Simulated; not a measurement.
# Cu-Os-Os-Cu stack of (100) layers: electron–phonon coupling and resistivity

Question: is the lattice of Cu-Os-Os-Cu stack of (100) layers stable, and if so, what are its coupling constant and resistivity?

Program: an electronic-structure code. Level of theory: DFT PBE, scalar-relativistic, plane waves, PAW; PAW set soft_1. Results are calculated unless marked as measured.

Most raw output is cut from this account.

### 1. The structure

The cell holds 4 atoms: 2 Cu and 2 Os. Cell: a = 2.709 Å, b = 2.709 Å, c = 16.748 Å, α = 90.0°, β = 90.0°, γ = 90.0°. Vacuum lies along c.

### 2. Rough relaxation

Large forces or a large pressure at the start call for a first relaxation with loose thresholds.

input.yaml

```yaml
crystal:
  lattice:
    - [2.70946, 0.0, 0.0]
    - [0.0, 2.70946, 0.0]
    - [0.0, 0.0, 16.74764]
  atoms:
    - { symbol: Cu, position: [0.0, 0.0, 0.32840452] }
    - { symbol: Os, position: [0.5, 0.5, 0.44280151] }
    - { symbol: Os, position: [0.0, 0.0, 0.55719849] }
    - { symbol: Cu, position: [0.5, 0.5, 0.67159548] }
  periodic: [true, true, false]
kpoints:
  mp_grid: { grid: [8, 8, 1] }
hamiltonian:
  xc: pbe
  pseudopotentials: { kind: paw, paw: { folder: soft_1 } }
scf:
  occupations: { method: gaussian, width: 0.1 }
output:
  forces: true
  stress: true
  eigenvalues: true
relax:
  adjacent_minimum: "off"
  f_tol: 0.05
  max_steps: 80
  cell: { stress_2d_tol: 0.02 }
```

Command:

```sh
$ dft run input.yaml --threads 4 --pin off --max-ram 12288MiB --backend cpu --events-out ev --progress --plain --runs-dir out
```

The job ended after 30 s (4 threads of Arm Neoverse V1, shared host; peak memory 0.68 GiB; 1.9 min of CPU time).

Step by step:

```
step  energy less that of the first step (eV)  largest force component (eV/Å)  volume (Å³)
   1                                   0.0000                          0.7862       259.11
   2                                   0.0405                          1.9506       251.91
   3                                  -0.1376                          0.2066       256.64
   4                                  -0.1453                          0.1137       255.63
   5                                  -0.1457                          0.0355       255.60
   6                                  -0.1458                          0.0003       255.58
  7*                                  -0.1452                          0.0006       255.58
```

Relaxation steps marked * repeat the geometry before them on a plane-wave basis chosen anew for their cell, so energy and pressure can jump there. Relaxation step 2 was tried and not accepted.

The run keeps the 16 symmetry operations that it works with, so distortions that break them were not tested.

```csv
cell as run,before,after,change
a (Å),2.709,2.691,-0.7 %
b (Å),2.709,2.691,-0.7 %
```

The atoms that moved most (Å, along periodic axes as changes of fractional coordinates times the final cell, across vacuum about the mean position):

| atom | dx | dy | dz | length |
| --- | --- | --- | --- | --- |
| Cu1 | 0.000 | 0.000 | 0.125 | 0.125 |
| Cu4 | 0.000 | 0.000 | -0.125 | 0.125 |
| Os3 | 0.000 | 0.000 | -0.041 | 0.041 |
| Os2 | 0.000 | 0.000 | 0.041 | 0.041 |

The relaxed structure:

```cif
data_structure
_symmetry_space_group_name_H-M 'P 1'
_symmetry_Int_Tables_number 1
_cell_length_a 2.6909
_cell_length_b 2.6909
_cell_length_c 35.2953
_cell_angle_alpha 90.000
_cell_angle_beta 90.000
_cell_angle_gamma 90.000
_cell_volume 255.58
loop_
_atom_site_label
_atom_site_type_symbol
_atom_site_fract_x
_atom_site_fract_y
_atom_site_fract_z
_atom_site_occupancy
Cu1 Cu 0.00000 0.00000 0.15937 1
Os2 Os 0.50000 0.50000 0.21128 1
Os3 Os 0.00000 0.00000 0.26323 1
Cu4 Cu 0.50000 0.50000 0.31513 1
```

Numbers from this step:

```yaml
metallic_on_mesh: yes
gap_on_the_k_mesh: 0 eV
```

The relaxation ends with a largest force component of 5.8e-4 eV/Å.

### 3. Relaxing cell and atoms

Lattice constant and positions set the bands and the force constants, so the cell is relaxed first.

input.yaml, the sections that differ from step 2:

```yaml
crystal:
  lattice:
    - [2.6909492248, 0.0, 0.0]
    - [0.0, 2.6909492248, 0.0]
    - [0.0, 0.0, 35.2952772987]
  atoms:
    - { symbol: Cu, position: [0.0, 0.0, 0.1593710183] }
    - { symbol: Os, position: [0.5, 0.5, 0.2112758252] }
    - { symbol: Os, position: [0.0, 0.0, 0.2632250509] }
    - { symbol: Cu, position: [0.5, 0.5, 0.3151298578] }
  periodic: [true, true, false]
kpoints:
  mp_grid: { grid: [12, 12, 1] }
relax:
  adjacent_minimum: "off"
  f_tol: 0.005
  max_steps: 80
  cell: { stress_2d_tol: 0.02 }
# hamiltonian, scf, output: as in step 2
```

The job ended after 45 s (4 threads; peak memory 0.76 GiB).

Step by step:

```csv
step,energy less that of the first step (eV),largest force component (eV/Å),volume (Å³)
1,0.0000,0.3487,255.58
2,-0.0089,0.0586,257.95
3,-0.0098,0.0840,261.09
4,-0.0112,0.0123,260.43
5,-0.0113,0.0021,260.69
6,-0.0121,0.0023,260.69
```

The log counts 1 steps on a newly chosen plane-wave basis, not all of them marked here; energy and pressure can jump at such steps.

```
cell as run  before  after  change
      a (Å)   2.691  2.718  +1.0 %
      b (Å)   2.691  2.718  +1.0 %
```

The atoms that moved most (Å, along periodic axes as changes of fractional coordinates times the final cell, across vacuum about the mean position):

```
atom     dx     dy      dz  length
 Cu1  0.000  0.000   0.039   0.039
 Cu4  0.000  0.000  -0.039   0.039
 Os3  0.000  0.000  -0.036   0.036
 Os2  0.000  0.000   0.036   0.036
```

The relaxed structure:

```xyz
4
Lattice="2.7177 0.0000 0.0000 0.0000 2.7177 0.0000 0.0000 0.0000 35.2953" Properties=species:S:1:pos:R:3
Cu    0.0000    0.0000    5.6636
Os    1.3589    1.3589    7.4928
Os    0.0000    0.0000    9.2549
Cu    1.3589    1.3589   11.0840
```

The relaxation ends with a largest force component of 0.0023 eV/Å.

### 4. Tight relaxation

Phonons are second derivatives about the minimum, so the remaining forces must be small: the thresholds are tightened.

input.yaml, the sections that differ from step 3:

```yaml
crystal:
  lattice:
    - [2.71770652, 0.0, 0.0]
    - [0.0, 2.71770652, 0.0]
    - [0.0, 0.0, 35.2952772987]
  atoms:
    - { symbol: Cu, position: [0.0, 0.0, 0.1604645358] }
    - { symbol: Os, position: [0.5, 0.5, 0.2122882587] }
    - { symbol: Os, position: [0.0, 0.0, 0.2622126174] }
    - { symbol: Cu, position: [0.5, 0.5, 0.3140363403] }
  periodic: [true, true, false]
scf:
  occupations: { method: methfessel_paxton, width: 0.2 }
relax:
  adjacent_minimum: "off"
  f_tol: 0.001
  max_steps: 60
  cell: { stress_2d_tol: 0.002 }
# kpoints, hamiltonian, output: as in step 3
```

Wall time 35 s (4 threads); peak memory 0.75 GiB; 2.2 min of CPU time.

Relaxation path:

| step | energy less that of the first step (eV) | largest force component (eV/Å) | volume (Å³) |
| --- | --- | --- | --- |
| 1 | 0.0000 | 0.0371 | 260.69 |
| 2 | -0.0002 | 0.0034 | 260.35 |
| 3 | -0.0003 | 0.0067 | 259.89 |
| 4 | -0.0003 | 0.0004 | 260.04 |
| 5 | -0.0002 | 0.0005 | 260.04 |

The log counts 1 steps on a newly chosen plane-wave basis, not all of them marked here; energy and pressure can jump at such steps.

```csv
cell as run,before,after,change
a (Å),2.718,2.714,-0.1 %
b (Å),2.718,2.714,-0.1 %
```

The relaxed structure:

```xyz
4
Lattice="2.7143 0.0000 0.0000 0.0000 2.7143 0.0000 0.0000 0.0000 35.2953" Properties=species:S:1:pos:R:3
Cu    0.0000    0.0000    5.6587
Os    1.3571    1.3571    7.4888
Os    0.0000    0.0000    9.2588
Cu    1.3571    1.3571   11.0890
```

### 5. Phonons: q 2×2×1, k 6×6×1

Before any scattering is computed, the phonons show whether the structure is a minimum.

input.yaml

```yaml
crystal:
  lattice:
    - [2.7142996172, 0.0, 0.0]
    - [0.0, 2.7142996172, 0.0]
    - [0.0, 0.0, 35.2952772987]
  atoms:
    - { symbol: Cu, position: [0.0, 0.0, 0.1603232084] }
    - { symbol: Os, position: [0.5, 0.5, 0.2121763963] }
    - { symbol: Os, position: [0.0, 0.0, 0.2623244798] }
    - { symbol: Cu, position: [0.5, 0.5, 0.3141776677] }
  periodic: [true, true, false]
kpoints:
  mp_grid: { grid: [6, 6, 1] }
hamiltonian:
  xc: pbe
  pseudopotentials: { kind: paw, paw: { folder: soft_1 } }
scf:
  occupations: { method: methfessel_paxton, width: 0.2 }
output:
  eigenvalues: true
phonons:
  method: dfpt
  qmesh: [2, 2, 1]
  temperatures: { t_max: 1000, t_step: 50 }
  qpath:
    path: [[0.0, 0.0, 0.0], [0.0, 0.5, 0.0], [0.5, 0.5, 0.0], [0.0, 0.0, 0.0]]
    npoints: 10
```

The job ended after 3.2 min (4 threads; peak memory 1.1 GiB).

Numbers from this step:

* zero point energy: 0.1055 eV/cell
* share of imaginary modes in the plain interpolation between solved wavevectors: 0
* highest frequency, solved or plainly interpolated: 214.9 cm⁻¹

Solved on the 2×2×1 mesh alone; all other wavevectors are interpolated. Phonon branches along the path, in cm⁻¹:

```
  point  branch 1  branch 2  branch 3  branch 4  branch 9  branch 10  branch 11  branch 12
      Γ         0         0         0       103       177        177        188        209
halfway        55        62        92       102       163        172        202        208
      X        87        87       101       101       170        170        212        212
halfway       105       105       122       122       170        170        206        206
      M       124       124       132       132       173        173        205        205
halfway        74        94       105       125       177        193        193        197
      Γ         0         0         0       103       177        177        188        209
```

Lowest modes at the softest wavevector of the mesh. The modes at q = (0.500, 0.000, 0.000) (shares of kinetic energy by element, %):

```
mode  frequency (cm⁻¹)  Cu %  Os %
   1              87.4    22    78
   2              87.4    22    78
   3             100.6    98     2
   4             100.6    98     2
   5             128.3     2    98
   6             128.3     2    98
```

Displacements in mode 1 (87.4 cm⁻¹), the largest set to 1, in the home cell:
```
Cu1  0.99  0.00  0.00
Os2  0.00  0.00  1.00
Os3 -0.63  0.00  0.00
Cu4  0.00  0.00 -0.49
```

Displacements in mode 3 (100.6 cm⁻¹), the largest set to 1, in the home cell (x, y, z of the real part, then of the imaginary part):
```
Cu1  0.00  1.00  0.00  0.00  0.00  0.00
Os2  0.00  0.00  0.00  0.00  0.00  0.00
Os3  0.00  0.09  0.00  0.00  0.00  0.00
Cu4  0.00 -0.02  0.00  0.00 -0.02  0.00
```

Among the solved wavevectors the lowest mode, translations apart, is 87.4 cm⁻¹, so these are real on this k mesh.

### 6. Electron–phonon run: q 2×2×1, k 6×6×1, scattering 12×12×1

A first run on coarse meshes.

input.yaml: that of step 5 with these lines changed.

```diff
@@ -27 +27,6 @@
     npoints: 10
+  electrical_resistivity:
+    mesh: [12, 12, 1]
+    temperatures: [20.0, 50.0, 77.0, 100.0, 150.0, 200.0, 300.0, 400.0, 600.0, 800.0]
+  superconductivity: { mesh: [12, 12, 1], eliashberg_equations: false }
+  electron_occupations: "off"
```

The job ended after 3.9 min (4 threads; peak memory 2.6 GiB; 15 min of CPU time).

This step gave:

- cell height: 35.30 Å
- sheet resistance 300K: 113 Ω/square, mean in the plane
- resistivity at 300 K: 39.89 μΩ cm, mean of the axes, of the whole cell with its vacuum
- coupling constant λ: 0.4635
- density of states at the Fermi level: 1.822 states/eV a spin and cell
- log mean phonon energy ħω_log: 14.75 meV
- transport coupling constant λ_tr: 0.4532, 0.4532, 0 (xx, yy, zz)
- Drude plasma energy: 3.523, 3.523, 0 eV (xx, yy, zz), of the whole cell with its vacuum
- second-moment phonon energy ħω₂: 16.94 meV

Some points of the scattering mesh along the symmetry lines, up to three branches each (those of largest λ), at most 39 rows; the frequencies are those of the scattering step, which can differ from the solved and plainly interpolated ones; single rows converge slowly. Mode couplings:

```csv
q1,q2,q3,branch,ħω (meV),λ_q,half width (meV)
0,0.3333,0,1,8.6,0.106,0.045
0,0.3333,0,3,11.9,0.07,0.0568
0,0.3333,0,8,18.99,0.0384,0.0794
0.0833,0.5,0,1,11.07,0.0751,0.0527
0.0833,0.5,0,2,11.07,0.0751,0.0527
0.0833,0.5,0,5,16.15,0.067,0.0999
0.4167,0.5,0,3,15.95,0.0547,0.0797
0.4167,0.5,0,4,15.95,0.0547,0.0797
0.4167,0.5,0,11,25.32,0.0354,0.13
0.3333,0.3333,0,1,12.29,0.129,0.111
0.3333,0.3333,0,3,14.21,0.162,0.188
0.3333,0.3333,0,4,16.24,0.0605,0.0913
```

Some states were left unconverged by the eigensolver. By its own test the run is not converged in the mesh. λ = 0.464 and 113 Ω per square at 300 K. The run's own test puts 24 % between its two finest meshes on the component of the resistivity at 300 K that moves most, so it is not converged.

### 7. Coupling and resistivity: q 3×3×1, k 9×9×1, scattering 12×12×1

The next rung changes the q mesh, which sets the reach of the force constants and couplings; the k mesh of the density and its response.

input.yaml: that of step 6 with these lines changed.

```diff
@@ -12,3 +12,3 @@
 kpoints:
-  mp_grid: { grid: [6, 6, 1] }
+  mp_grid: { grid: [9, 9, 1] }
 hamiltonian:
@@ -22,3 +22,3 @@
   method: dfpt
-  qmesh: [2, 2, 1]
+  qmesh: [3, 3, 1]
   temperatures: { t_max: 1000, t_step: 50 }
@@ -30,3 +30,2 @@
     temperatures: [20.0, 50.0, 77.0, 100.0, 150.0, 200.0, 300.0, 400.0, 600.0, 800.0]
-  superconductivity: { mesh: [12, 12, 1], eliashberg_equations: false }
-  electron_occupations: "off"
+  superconductivity: { mesh: [12, 12, 1] }
```

Wall time 11 min (4 threads); peak memory 3.9 GiB; 44 min of CPU time.

Numbers from this step:

* zero point energy: 0.1061 eV/cell
* highest frequency, solved or plainly interpolated: 222.5 cm⁻¹
* sheet resistance 300K: 106.8 Ω/square, mean in the plane
* resistivity at 300 K: 37.71 μΩ cm, mean of the axes, of the whole cell with its vacuum
* coupling constant λ: 0.4464
* density of states at the Fermi level: 1.838 states/eV a spin and cell
* log mean phonon energy ħω_log: 14.95 meV
* transport coupling constant λ_tr: 0.4405, 0.4405, 0 (xx, yy, zz)
* Drude plasma energy: 3.54, 3.54, 0 eV (xx, yy, zz), of the whole cell with its vacuum
* second-moment phonon energy ħω₂: 16.93 meV

The self-energy step met imaginary modes, so this run fell back to plain Fourier phonons and is not comparable with runs that kept it. Some states were left unconverged by the eigensolver. By its own test the run is not converged in the mesh. λ = 0.446 and 107 Ω per square at 300 K, against 0.464 and 113 in the run with q 2×2×1, k 6×6×1, scattering 12×12×1 (-3.7 % and -5.5 %). The run's own test puts 23 % between its two finest meshes on the component of the resistivity at 300 K that moves most, more than that change; on the next coarser mesh the mean ρ changes by -4.6 % between the two runs, against -5.5 % on the finest.

### 8. Coupling and resistivity: phonons by Fourier interpolation alone

The phonons between the solved wavevectors can be interpolated plainly or with the electrons' self-energy, which keeps Kohn anomalies.

input.yaml: that of step 7 with these lines changed.

```diff
@@ -12,3 +12,3 @@
 kpoints:
-  mp_grid: { grid: [9, 9, 1] }
+  mp_grid: { grid: [6, 6, 1] }
 hamiltonian:
@@ -22,3 +22,3 @@
   method: dfpt
-  qmesh: [3, 3, 1]
+  qmesh: [2, 2, 1]
   temperatures: { t_max: 1000, t_step: 50 }
@@ -30,2 +30,2 @@
     temperatures: [20.0, 50.0, 77.0, 100.0, 150.0, 200.0, 300.0, 400.0, 600.0, 800.0]
-  superconductivity: { mesh: [12, 12, 1] }
+  electron_occupations: "off"
```

The job ended after 3.9 min (4 threads; peak memory 2.6 GiB; 15 min of CPU time).

This step gave:

* zero point energy: 0.1055 eV/cell
* highest frequency, solved or plainly interpolated: 214.9 cm⁻¹
* sheet resistance 300K: 113 Ω/square, mean in the plane
* resistivity at 300 K: 39.89 μΩ cm, mean of the axes, of the whole cell with its vacuum
* coupling constant λ: 0.4635
* density of states at the Fermi level: 1.822 states/eV a spin and cell
* log mean phonon energy ħω_log: 14.75 meV
* transport coupling constant λ_tr: 0.4532, 0.4532, 0 (xx, yy, zz)
* Drude plasma energy: 3.523, 3.523, 0 eV (xx, yy, zz), of the whole cell with its vacuum
* second-moment phonon energy ħω₂: 16.93 meV, from the broadened α²F curve

Some states were left unconverged by the eigensolver. By its own test the run is not converged in the mesh. λ = 0.464 and 113 Ω per square at 300 K, against 0.464 and 113 in the run with q 2×2×1, k 6×6×1, scattering 12×12×1 (+0.0 % and +0.0 %).

### 9. Resistivity: scattering mesh 20×20×1

The next rung changes the scattering mesh, which samples the Fermi surface.

input.yaml: that of step 8 with these lines changed.

```diff
@@ -12,3 +12,3 @@
 kpoints:
-  mp_grid: { grid: [6, 6, 1] }
+  mp_grid: { grid: [9, 9, 1] }
 hamiltonian:
@@ -22,3 +22,3 @@
   method: dfpt
-  qmesh: [2, 2, 1]
+  qmesh: [3, 3, 1]
   temperatures: { t_max: 1000, t_step: 50 }
@@ -28,4 +28,4 @@
   electrical_resistivity:
-    mesh: [12, 12, 1]
+    mesh: [20, 20, 1]
     temperatures: [20.0, 50.0, 77.0, 100.0, 150.0, 200.0, 300.0, 400.0, 600.0, 800.0]
-  electron_occupations: "off"
+  superconductivity: { mesh: [20, 20, 1] }
```

It took 12 min on 4 threads; peak memory 3.9 GiB; 45 min of CPU time.

This step gave:

| Quantity | Value |
| --- | --- |
| zero point energy | 0.1061 eV/cell |
| highest frequency, solved or plainly interpolated | 222.5 cm⁻¹ |
| sheet resistance 300K | 115 Ω/square, mean in the plane |
| resistivity at 300 K | 40.58 μΩ cm, mean of the axes, of the whole cell with its vacuum |
| coupling constant λ | 0.462 |
| density of states at the Fermi level | 1.972 states/eV a spin and cell |
| log mean phonon energy ħω_log | 14.82 meV |
| transport coupling constant λ_tr | 0.4674, 0.4674, 0 (xx, yy, zz) |
| Drude plasma energy | 3.485, 3.485, 0 eV (xx, yy, zz), of the whole cell with its vacuum |
| second-moment phonon energy ħω₂ | 16.88 meV |

The Eliashberg function α²F has structure finer than the step of the table below, so its rows give means over 1 meV, whole bins alone (the curve runs from 0.108 to 27.5 meV). Peaks (meV: height): α²F 13.5: 0.374, 14.8: 0.351, 15.6: 0.395, 20.6: 0.230, 22.7: 0.505, 25.3: 0.390; α²F tr 12.6: 0.406, 14.3: 0.285, 15.6: 0.330, 16.5: 0.288, 22.7: 0.501, 25.3: 0.459.

Table of Eliashberg function α²F by phonon energy; means over each step:

```
phonon energy (meV)      α²F   α²F tr
                  1   3.8e-4   1.5e-4
                  2  0.00255   8.1e-4
                  3  0.00592  0.00237
                  4  0.00888  0.00455
                  5   0.0131  0.00818
                  6   0.0190   0.0129
                  7   0.0273   0.0230
                  8   0.0375   0.0391
                  9   0.0463   0.0492
                 10   0.0574   0.0628
                 11   0.0780   0.0954
                 12    0.146    0.206
                 13    0.316    0.381
                 14    0.304    0.267
                 15    0.317    0.226
                 16    0.321    0.269
                 17    0.210    0.235
                 18    0.124    0.131
                 19    0.145    0.156
                 20    0.159    0.168
                 21    0.210    0.232
                 22    0.394    0.330
                 23    0.287    0.293
                 24   0.0741    0.112
                 25    0.220    0.276
                 26   0.0967    0.141
```

The self-energy step met imaginary modes, so this run fell back to plain Fourier phonons and is not comparable with runs that kept it. Some states were left unconverged by the eigensolver. By its own test the run is not converged in the mesh. λ = 0.462 and 115 Ω per square at 300 K, against 0.446 and 107 in the run with q 3×3×1, k 9×9×1, scattering 12×12×1 (+3.5 % and +7.7 %). By the run's own test λ moves by 10 % between its two finest scattering meshes.

(Part 1 of 2 ends here.)

[Logs are printed without paths, hosts, clocks, repeated set-up lines and the standing remarks that a program may print on its own settings, such as how far it seeks lower states.]

[Hosts, paths, dates, database ids (printed as entryN), source tags and the programs' standing remarks are cut or masked in the printed files.]
